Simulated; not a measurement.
## Binding across the interface in Janus MoSSe, 3 layers, S on Se sites (225 atoms)

How much energy holds the two parts of Janus MoSSe, 3 layers, S on Se sites (225 atoms) together, how does it fall off with distance, and how much does it hang on the functional?

Program: an electronic-structure code. Level of theory: Kohn-Sham DFT, PBE+D3(BJ), PAW (set soft_2, large core), plane waves. Results are calculated unless marked as measured.

## (1) The starting structure

The cell holds 225 atoms: 75 Mo, 94 S and 56 Se. Cell: a = 16.744 Å, b = 16.744 Å, c = 32.250 Å, α = 90.0°, β = 90.0°, γ = 120.0°. It derives from MoSeS (Janus MoSSe). 3 layers of Janus MoSSe (a = 3.22 Å), 5 x 5 cells, biaxial strain +4 %, every second layer slid by 0.667 of a1 + 2 a2; facing planes 3.41, 3.15 Å apart; 16 Å of vacuum; 19 of 75 Se replaced by S at random; displaced by a Gaussian of 0.02 Å. Regions: layer 1, 75 atoms (25 Mo, 31 S and 19 Se); layer 2, 75 atoms (25 Mo, 33 S and 17 Se); layer 3, 75 atoms (25 Mo, 30 S and 20 Se). Vacuum lies along c.

## (2) Single point at the start

A single point comes first, to see the forces before anything moves.

Input file input.yaml:

```yaml
crystal:
  lattice:
    - [16.744, 0.0, 0.0]
    - [-8.372, 14.50073, 0.0]
    - [0.0, 0.0, 32.25]
  atoms:
    - { symbol: Mo, position: [0.06533, 0.12961, 0.30085] }
    - { symbol: S, position: [0.1334, 0.06413, 0.34838] }
    - { symbol: S, position: [0.13489, 0.06622, 0.24884] }
    - { symbol: Mo, position: [0.06704, 0.33074, 0.30024] }
    - { symbol: S, position: [0.13344, 0.26727, 0.34769] }
    - { symbol: Se, position: [0.13088, 0.2657, 0.24737] }
    - { symbol: Mo, position: [0.06583, 0.53339, 0.30027] }
    - { symbol: S, position: [0.13329, 0.46684, 0.34823] }
    - { symbol: Se, position: [0.13234, 0.46541, 0.24881] }
    - { symbol: Mo, position: [0.06796, 0.73447, 0.30029] }
    - { symbol: S, position: [0.13252, 0.66606, 0.34787] }
    - { symbol: S, position: [0.13151, 0.6661, 0.24837] }
    - { symbol: Mo, position: [0.06657, 0.93097, 0.3014] }
    - { symbol: S, position: [0.13212, 0.86667, 0.34787] }
    - { symbol: Se, position: [0.13455, 0.86706, 0.24731] }
    - { symbol: Mo, position: [0.2658, 0.13264, 0.30064] }
    - { symbol: S, position: [0.33287, 0.06639, 0.34913] }
    - { symbol: Se, position: [0.33468, 0.06865, 0.24757] }
    - { symbol: Mo, position: [0.26644, 0.33259, 0.30054] }
    - { symbol: S, position: [0.33201, 0.26601, 0.34868] }
    - { symbol: Se, position: [0.33203, 0.26737, 0.24647] }
    - { symbol: Mo, position: [0.26797, 0.53481, 0.29985] }
    - { symbol: S, position: [0.33236, 0.46576, 0.34841] }
    - { symbol: Se, position: [0.3324, 0.46585, 0.24744] }
    - { symbol: Mo, position: [0.26814, 0.73418, 0.30155] }
    - { symbol: S, position: [0.33414, 0.66713, 0.34791] }
    - { symbol: Se, position: [0.33464, 0.66656, 0.24804] }
    - { symbol: Mo, position: [0.26708, 0.93413, 0.30189] }
    - { symbol: S, position: [0.33013, 0.86439, 0.34737] }
    - { symbol: Se, position: [0.33348, 0.86526, 0.24799] }
    - { symbol: Mo, position: [0.46316, 0.13349, 0.30031] }
    - { symbol: S, position: [0.53534, 0.0663, 0.3478] }
    [... 187 atom lines left out ...]
    - { symbol: Mo, position: [0.86847, 0.73488, 0.70533] }
    - { symbol: S, position: [0.93212, 0.66725, 0.75118] }
    - { symbol: Se, position: [0.9342, 0.6653, 0.65184] }
    - { symbol: Mo, position: [0.86676, 0.9324, 0.70532] }
    - { symbol: S, position: [0.93168, 0.86537, 0.75186] }
    - { symbol: Se, position: [0.93461, 0.86493, 0.65173] }
kpoints:
  mp_grid: { grid: [3, 3, 1] }
hamiltonian:
  xc: pbe
  dispersion: d3bj
  pseudopotentials: { kind: paw, core: large }
scf:
  occupations: { method: fermi_dirac, width: 0.025 }
output:
  forces: true
```

The run is started by

```bash
> dft run input.yaml --threads 32 --pin off --max-ram 143360MiB --backend cuda --events-out ev --progress --plain --runs-dir out
```

Numbers of over 12 decimals in the logs are rounded to 6 here.

Output:

```text
[...]
Pseudopotentials: kind: paw
Pseudopotential: Mo, paw, valence charge 14, recommended cutoff 420 eV (normal), Mo.paw
Pseudopotential: S, paw, valence charge 6, recommended cutoff 420 eV (normal), S.paw
Pseudopotential: Se, paw, valence charge 6, recommended cutoff 420 eV (normal), Se.paw#standard-large-core
[...]
GPU FFT provider: cuFFT
GPU libraries: cuBLAS 13.8.1, cuFFT 12.4.0, cuSOLVER 12.3.2
GPU matrix products: emulated (plane waves: as basis.precision tells), large ones in fixed point in workspaces of 1.00 GiB
Crystal: 225 atoms, lattice volume = 7830.307 Å³
Basis set: ecut = 420 eV, 152957 PW (Γ), exchange–correlation on 240×240×432 points (8 copies of the dense FFT grid, shifted against one another)
Bands: 1200, of which v1, the nominal top of the filled ones, is band 975 counted from 1 (974 counted from 0)
Symmetry: 1 space group operations
Space group: P1 (ITA 1), of the structure as read, at distance tolerance 2.0e-4 Å
k-points: 5 of 9 (time reversal used)
[...]
Initial wavefunctions: pseudopotential atomic-orbital guess
GPU buffer pool allocated for 3110400 grid points (all kernels)
GPU transforms: local potential and band sums: pruned to the plane-wave sphere, on 120×120×216
GPU projectors: on the FFT box's points about the atoms, with room for 1860795 of them (8 bands a pass); a geometry past the room, sums that fail their trial, or a want of GPU memory keeps the tables, and a block in half precision can take them where they are the faster
[...]
SCF iter   1: F=—  HF=-601237.186416 eV  |F-HF|=—  |Δ(HF+E_count)|=         —  Δρ=6.49e-2  dr2=5.74e2  ethr=3.10e-3  ⟨swp⟩=8.0  Hψ=27820  notcnv=0
preconditioner: auto → Resta (q_TF=auto, 2.164 Å⁻¹)  ε∞=4.7  [insulator: Δε(μ)=0.966 eV  Ē_g=7.996 eV  σ=0.025 eV  W_gap=1.00  n_scr=1330 (ndim 8)  ℏωp=15.4 eV  f_vac=0.391  D(μ)=0.00/eV (n_scr^D=0)  ε∞_Penn≈4.7  vacuum switching on, ρ_ref=4.6e-3 e/Å³]
SCF iter   2: F=—  HF=-601157.953477 eV  |F-HF|=—  |Δ(HF+E_count)|=    7.92e1  Δρ=3.49e-2  dr2=2.89e2  ethr=3.10e-3  ⟨swp⟩=4.0  Hψ=13246  notcnv=0  defer=948
SCF iter   3: F=—  HF=-601126.583378 eV  |F-HF|=—  |Δ(HF+E_count)|=    3.14e1  Δρ=1.54e-2  dr2=1.94e1  ethr=3.10e-3  ⟨swp⟩=3.4  Hψ=11562  notcnv=0  defer=544
automatic band count: iteration 3 solves 1130 bands in place of 1200: the levels show a gap, and the empty bands left out lie too high to hold charge; the band table lists the bands solved (type scf.n_extra_bands for more)
SCF iter   4: F=—  HF=-601125.650751 eV  |F-HF|=—  |Δ(HF+E_count)|=   9.33e-1  Δρ=1.20e-2  dr2=3.93e1  ethr=9.93e-4  ⟨swp⟩=8.0  Hψ=18020  notcnv=0  defer=475
SCF iter   5: F=—  HF=-601122.662602 eV  |F-HF|=—  |Δ(HF+E_count)|=    2.99e0  Δρ=4.34e-3  dr2=3.80e0  ethr=9.93e-4  ⟨swp⟩=6.2  Hψ=12440  notcnv=0  defer=539
[...]
SCF iter  19: F=—  HF=-601122.249569 eV  |F-HF|=—  |Δ(HF+E_count)|=   2.20e-7  Δρ=1.39e-6  dr2=3.81e-7  ethr=5.13e-12  ⟨swp⟩=16.2  Hψ=28540  notcnv=0
SCF iter  20: F=-601122.249569 eV  HF=-601122.249569 eV  |F-HF|=7.10e-8  |Δ(HF+E_count)|=   5.96e-8  Δρ=6.38e-7  dr2=9.48e-8  ethr=5.13e-12  ⟨swp⟩=2.0  Hψ=17899  notcnv=0
SCF 1 converged in 20 iterations: F = -601122.249569 eV  dr2 = 9.48e-8
[...]
SCF converged after 20 iterations
Free energy (F): -601122.249569 eV
Harris-Foulkes:  -601122.249569 eV  (|F-HF|=7.10e-8)
Internal energy: -601122.245937 eV  (E = F + TS)
E sigma→0 (E₀):  -601122.247753 eV
Entropy (-TS):   -0.003632 eV (-0.016 meV/atom)
Fermi energy:    3.652104 eV
--- Per-component energies (eV) ---
[...]
Σ components = -601122.249569   (vs F -601122.249569, Δ=0.00e0)
--- Forces (eV/Å), atoms counted from 1 ---
[... 225 lines of forces left out ...]
  max |Σ_I F_I| component: 6.58e-5 eV/Å
```

Run time: 33 s. Hardware: 1 × NVIDIA GB200 with 32 threads of Arm Neoverse V2, shared host; peak memory 2.7 GiB.

The program notes that potentials were chosen by core size and it cut back its plan to fit the GPU's memory.

The r.m.s. force at the start is 0.61 eV/Å.

## (3) Relaxation

The atoms are relaxed in the fixed cell, aiming at the force tolerance of the input.

Input file input.yaml:

```yaml
crystal:
  lattice:
    - [16.744, 0.0, 0.0]
    - [-8.372, 14.50073, 0.0]
    - [0.0, 0.0, 32.25]
  atoms:
    [... the 225 atom lines of step 2 ...]
kpoints:
  mp_grid: { grid: [3, 3, 1] }
hamiltonian:
  xc: pbe
  dispersion: d3bj
  pseudopotentials: { kind: paw, core: large }
scf:
  occupations: { method: fermi_dirac, width: 0.025 }
output:
  forces: true
relax:
  f_tol: 0.05
  max_steps: 120
```

Output:

```text
[...]
Crystal: 225 atoms, lattice volume = 7830.307 Å³
Basis set: ecut = 420 eV, 152957 PW (Γ), exchange–correlation on 240×240×432 points (8 copies of the dense FFT grid, shifted against one another)
Bands: 1200, of which v1, the nominal top of the filled ones, is band 975 counted from 1 (974 counted from 0)
Symmetry: 1 space group operations
[...]
k-points: 5 of 9 (time reversal used)
[...]
SCF iter   1: F=—  HF=-601237.186458 eV  |F-HF|=—  |Δ(HF+E_count)|=         —  Δρ=6.49e-2  dr2=5.74e2  ethr=3.10e-3  ⟨swp⟩=8.0  Hψ=27820  notcnv=0
[...]
SCF iter   2: F=—  HF=-601157.953221 eV  |F-HF|=—  |Δ(HF+E_count)|=    7.92e1  Δρ=3.49e-2  dr2=2.89e2  ethr=3.10e-3  ⟨swp⟩=4.0  Hψ=13246  notcnv=0  defer=948
[...]
SCF iter  14: F=-601122.249546 eV  HF=-601122.249561 eV  |F-HF|=1.52e-5  |Δ(HF+E_count)|=   1.06e-5  Δρ=1.53e-5  dr2=3.89e-5  ethr=3.21e-9  ⟨swp⟩=2.2  Hψ=19766  notcnv=0
SCF 1 converged in 14 iterations: F = -601122.249546 eV  dr2 = 3.89e-5
[...]
relax step   1: F+E_penalty+E_count = -601122.24954576 eV  Δ(F+E_penalty+E_count) = +0.000e0 eV  max|allowed force component| = 2.635e0 eV/Å  Δτ_max = 0.0000 Å  (14 SCF iters, dr2 threshold 6.25e-5 eV, accepted)
[...]
relax step   2: F+E_penalty+E_count = -601129.72350609 eV  Δ(F+E_penalty+E_count) = -7.474e0 eV  max|allowed force component| = 7.576e-1 eV/Å  Δτ_max = 0.1950 Å  (10 SCF iters, dr2 threshold 1.00e-4 eV, accepted)
[...]
relax step   3: F+E_penalty+E_count = -601131.09398245 eV  Δ(F+E_penalty+E_count) = -1.370e0 eV  max|allowed force component| = 3.369e-1 eV/Å  Δτ_max = 0.2000 Å  (11 SCF iters, dr2 threshold 3.59e-5 eV, accepted)
[...]
relax step   4: F+E_penalty+E_count = -601131.92326413 eV  Δ(F+E_penalty+E_count) = -8.293e-1 eV  max|allowed force component| = 6.814e-2 eV/Å  Δτ_max = 0.1917 Å  (12 SCF iters, dr2 threshold 9.38e-6 eV, accepted)
[...]
relax step   5: F+E_penalty+E_count = -601132.38865969 eV  Δ(F+E_penalty+E_count) = -4.654e-1 eV  max|allowed force component| = 1.145e-1 eV/Å  Δτ_max = 0.1954 Å  (16 SCF iters, accepted)
[...]
relax step   6: F+E_penalty+E_count = -601132.36321210 eV  Δ(F+E_penalty+E_count) = +2.545e-2 eV  max|allowed force component| = 1.344e-1 eV/Å  Δτ_max = 0.1206 Å  (15 SCF iters, rejected (line search))
[...]
relax step   7: F+E_penalty+E_count = -601132.44301409 eV  Δ(F+E_penalty+E_count) = -5.435e-2 eV  max|allowed force component| = 6.994e-3 eV/Å  Δτ_max = 0.0507 Å  (14 SCF iters, accepted)
SCF converged after 14 iterations
Free energy (F): -601132.443014 eV
[...]
Internal energy: -601132.425540 eV  (E = F + TS)
E sigma→0 (E₀):  -601132.434277 eV
Entropy (-TS):   -0.017474 eV (-0.078 meV/atom)
Fermi energy:    3.713350 eV
[...]
Σ components = -601132.443014   (vs F -601132.443014, Δ=0.00e0)
--- Forces (eV/Å), atoms counted from 1 ---
[... 225 lines of forces left out ...]
  max |Σ_I F_I| component: 2.69e-4 eV/Å
--- Relaxed structure (7 steps of the walk, 6 accepted, 0 SCFs on fresh bases) ---
  F+E_penalty+E_count = -601132.44301409 eV   max|allowed force component| = 6.994e-3 eV/Å
  atoms:
[... 225 atom lines left out ...]
```

Run time: 2.5 min. Hardware: 1 × NVIDIA GB200 with 32 threads; peak memory 3.7 GiB; 9 min of CPU time.

The relaxation converged after 7 steps, 10.2 eV below its start, with a largest force component of 0.0070 eV/Å.

## (4) Single point at the relaxed geometry

The electronic structure is read at the final geometry, in a run of its own.

Input file input.yaml:

```yaml
crystal:
  lattice:
    - [16.744, 0.0, 0.0]
    - [-8.372, 14.50073, 0.0]
    - [0.0, 0.0, 32.25]
  atoms:
    - { symbol: Mo, position: [0.06597, 0.1315, 0.31812] }
    - { symbol: S, position: [0.1334, 0.06681, 0.36513] }
    - { symbol: S, position: [0.1329, 0.06709, 0.27124] }
    - { symbol: Mo, position: [0.06674, 0.33301, 0.31725] }
    - { symbol: S, position: [0.13323, 0.26637, 0.36372] }
    - { symbol: Se, position: [0.1325, 0.26431, 0.26596] }
    [... 213 atom lines left out ...]
    - { symbol: Mo, position: [0.86633, 0.73372, 0.68939] }
    - { symbol: S, position: [0.93332, 0.66684, 0.73536] }
    - { symbol: Se, position: [0.93308, 0.66693, 0.63786] }
    - { symbol: Mo, position: [0.86762, 0.93527, 0.6898] }
    - { symbol: S, position: [0.93339, 0.86696, 0.73573] }
    - { symbol: Se, position: [0.93372, 0.86808, 0.63813] }
kpoints:
  mp_grid: { grid: [3, 3, 1] }
hamiltonian:
  xc: pbe
  dispersion: d3bj
  pseudopotentials: { kind: paw, core: large }
scf:
  occupations: { method: fermi_dirac, width: 0.025 }
output:
  forces: true
  populations: true
  dos:
    method: { smearing: { sigma: 0.15 } }
    de: 0.1
    projected:
      site_lists:
        Mo: [Mo]
        S: [S]
        Se: [Se]
        layer_1: [0, 1, 2, 3, 4, 5, 6, 7, 8, 9, 10, 11, 12, 13, 14, 15, 16, 17, 18, 19, 20, 21, 22, 23, 24, 25, 26, 27, 28, 29, 30, 31, 32, 33, 34, 35, 36, 37, 38, 39, 40, 41, 42, 43, 44, 45, 46, 47, 48, 49, 50, 51, 52, 53, 54, 55, 56, 57, 58, 59, 60, 61, 62, 63, 64, 65, 66, 67, 68, 69, 70, 71, 72, 73, 74]
        layer_2: [75, 76, 77, 78, 79, 80, 81, 82, 83, 84, 85, 86, 87, 88, 89, 90, 91, 92, 93, 94, 95, 96, 97, 98, 99, 100, 101, 102, 103, 104, 105, 106, 107, 108, 109, 110, 111, 112, 113, 114, 115, 116, 117, 118, 119, 120, 121, 122, 123, 124, 125, 126, 127, 128, 129, 130, 131, 132, 133, 134, 135, 136, 137, 138, 139, 140, 141, 142, 143, 144, 145, 146, 147, 148, 149]
        layer_3: [150, 151, 152, 153, 154, 155, 156, 157, 158, 159, 160, 161, 162, 163, 164, 165, 166, 167, 168, 169, 170, 171, 172, 173, 174, 175, 176, 177, 178, 179, 180, 181, 182, 183, 184, 185, 186, 187, 188, 189, 190, 191, 192, 193, 194, 195, 196, 197, 198, 199, 200, 201, 202, 203, 204, 205, 206, 207, 208, 209, 210, 211, 212, 213, 214, 215, 216, 217, 218, 219, 220, 221, 222, 223, 224]
  eigenvalues: true
  write_density: true
  write_potential: true
  volumetric_format: npy
  elf: true
```

Output:

```text
[...]
GPU FFT provider: cuFFT
GPU libraries: cuBLAS 13.8.1, cuFFT 12.4.0, cuSOLVER 12.3.2
[...]
Crystal: 225 atoms, lattice volume = 7830.307 Å³
Basis set: ecut = 420 eV, 152957 PW (Γ), exchange–correlation on 240×240×432 points (8 copies of the dense FFT grid, shifted against one another)
Bands: 1200, of which v1, the nominal top of the filled ones, is band 975 counted from 1 (974 counted from 0)
Symmetry: 1 space group operations
[...]
k-points: 5 of 9 (time reversal used)
[...]
GPU buffer pool allocated for 3110400 grid points (all kernels)
[...]
SCF iter   1: F=—  HF=-601241.588308 eV  |F-HF|=—  |Δ(HF+E_count)|=         —  Δρ=6.36e-2  dr2=5.27e2  ethr=3.10e-3  ⟨swp⟩=8.6  Hψ=31089  notcnv=0  defer=57
[...]
SCF iter  19: F=-601132.442991 eV  HF=-601132.442991 eV  |F-HF|=5.70e-9  |Δ(HF+E_count)|=   6.24e-8  Δρ=4.11e-7  dr2=2.27e-8  ethr=5.13e-12  ⟨swp⟩=8.2  Hψ=39903  notcnv=0
SCF 1 converged in 19 iterations: F = -601132.442991 eV  dr2 = 2.27e-8
[...]
SCF converged after 19 iterations
Free energy (F): -601132.442991 eV
[...]
Internal energy: -601132.425517 eV  (E = F + TS)
E sigma→0 (E₀):  -601132.434254 eV
Entropy (-TS):   -0.017474 eV (-0.078 meV/atom)
Fermi energy:    3.713373 eV
[...]
--- Forces (eV/Å), atoms counted from 1 ---
[... 225 lines of forces left out ...]
  max |Σ_I F_I| component: 4.60e-5 eV/Å
--- Band table (eV; the first three rows and the last of 5) ---
--- Löwdin populations: 225 sites ---
  site symbol       q [e]
[... 225 lines, one an atom, left out ...]
  spilling = 0.007334 (of n_electrons = 1950.000000)
```

Elapsed: 49 s, on 1 × NVIDIA GB200 with 32 threads; peak memory 18 GiB.

Read from the output:

* free energy: -601132.4430 eV
* free energy per atom: -2671.6997 eV/atom
* SCF cycles: 19
* r.m.s. force component: 0.0023 eV/Å
* longest force: 0.00837 eV/Å
* Fermi energy: 3.713 eV
* levels partly filled by over 2 per cent: 5
* spilling of the projection: 0.007334

Löwdin charges by element (they lack the spilled electrons, 0.064 e an atom on average):

```
element  coordination  atoms  mean charge (e)  spread    least     most
     Mo           all     75            0.365  0.0038    0.357    0.374
      S           all     94           -0.105  0.0044   -0.115  -0.0962
     Se           all     56          -0.0573  0.0056  -0.0688  -0.0448
```

By region:

```
 region  atoms  mean length of the force (eV/Å)
layer 1     75                            0.003
layer 2     75                            0.003
layer 3     75                            0.004
```

Density of states as counts of states in windows of 0.5 eV (from the Fermi level), total and some projections:

```
from (eV)  to (eV)  total  Mo d  layer 1   S p  layer 2  layer 3  Se p
      -10       -7    0.0   0.0      0.0   0.0      0.0      0.0   0.0
       -7     -6.5    6.2   1.4      4.6   2.6      1.3      0.2   1.5
     -6.5       -6   53.7  13.9     30.8  23.1     18.4      3.8  12.1
       -6     -5.5   87.9  25.0     31.1  35.3     32.5     23.4  21.6
     -5.5       -5   89.3  24.7     25.6  38.3     26.1     36.6  19.8
       -5     -4.5   93.5  23.8     39.7  39.6     34.6     18.3  20.5
     -4.5       -4  114.3  34.4     37.1  47.4     30.5     45.5  23.3
       -4     -3.5  114.2  39.6     34.5  49.7     46.1     32.3  20.8
     -3.5       -3   90.0  31.5     23.1  36.1     25.5     40.0  19.5
       -3     -2.5   90.4  26.9     39.8  32.2     27.7     21.6  27.8
     -2.5       -2  102.3  23.8     26.7  39.8     35.3     38.9  34.2
       -2     -1.5   93.0  41.5     36.9  26.9     26.8     27.6  20.4
     -1.5       -1   81.0  50.8     12.0  17.9     31.8     35.7   8.7
       -1     -0.5   27.4  17.0      2.6   7.3      6.4     17.9   2.0
     -0.5        0    6.3   3.6      1.0   1.7      2.1      3.2   0.5
        0      0.5   11.3   9.0      7.9   0.9      2.8      0.5   0.7
      0.5        1   80.7  57.7     49.0  10.1     23.7      6.4   9.1
```

Between -26 and -10 eV lie 300 more states.

The stored curve holds about 1350 of the 1950 electrons; the rest, give or take the few that broadening carries across the Fermi level, lie in deeper levels below its range.

Not all projections were asked for or kept, so they needn't add up to the total.

The levels nearest the highest filled one (over half full), pooled over k-points and spins:

```
level less the highest filled one (eV)  occupation
                                -0.303           2
                                -0.247           2
                               -0.0465        1.86
                               -0.0465        1.86
                               -0.0462        1.86
                                     0        1.35
                                 0.103       0.064
                                 0.162       0.006
                                 0.162       0.006
                                 0.164       0.006
                                 0.169       0.005
                                 0.170       0.005
```

Planar average of the electrostatic potential energy along the normal, with the Fermi level as zero, after a running mean with a triangular window 4 Å wide at its base:

```
height (Å)  potential energy (eV)
       0.0                   4.93
       0.9                   4.87
       1.8                   4.80
       2.7                   4.73
       3.7                   4.65
       4.6                   4.58
       5.5                   4.45
       6.4                   3.54
       7.3                   0.01
       8.2                  -5.41
       9.1                  -9.88
      10.2                 -11.64
      11.0                  -9.24
      11.9                  -4.71
      12.8                  -1.34
      13.7                  -2.69
      14.6                  -7.34
      15.5                 -10.56
      16.6                 -10.66
      17.5                  -7.14
      18.4                  -2.44
      19.3                  -1.53
      20.2                  -4.89
      21.1                  -9.24
      21.9                 -11.10
      23.0                  -8.89
      23.9                  -4.31
      24.8                   1.04
      25.7                   4.24
      26.6                   5.26
      27.5                   5.29
      28.4                   5.23
      29.4                   5.15
      30.3                   5.08
      31.2                   5.01
      32.1                   4.95
```

5 levels are partly filled, by over 2 % (on the run's k-points): at this level the cell shows no clear gap. Levels of broken or missing bonds inside a gap of the host would look the same. Mean Löwdin charges: Mo +0.37, S -0.11, Se -0.06 e (they miss 0.73 % of the electrons, so they add up to more than the cell's charge). Charges this small depend on the projection, at times even in sign. Within 0.4 eV of the Fermi level the largest share is Mo d (72 % of the projected weight). The potential slopes across the vacuum by 0.076 eV/Å: the slab bears a dipole, and with periodic images along the normal there is no flat vacuum level to read.

(Part 1 of 3 ends here.)

[Logs are printed without paths, hosts, clocks, repeated set-up lines and the standing remarks that a program may print on its own settings, such as how far it seeks lower states.]

[Hosts, paths, dates, database ids (printed as entryN), source tags and the programs' standing remarks are cut or masked in the printed files.]
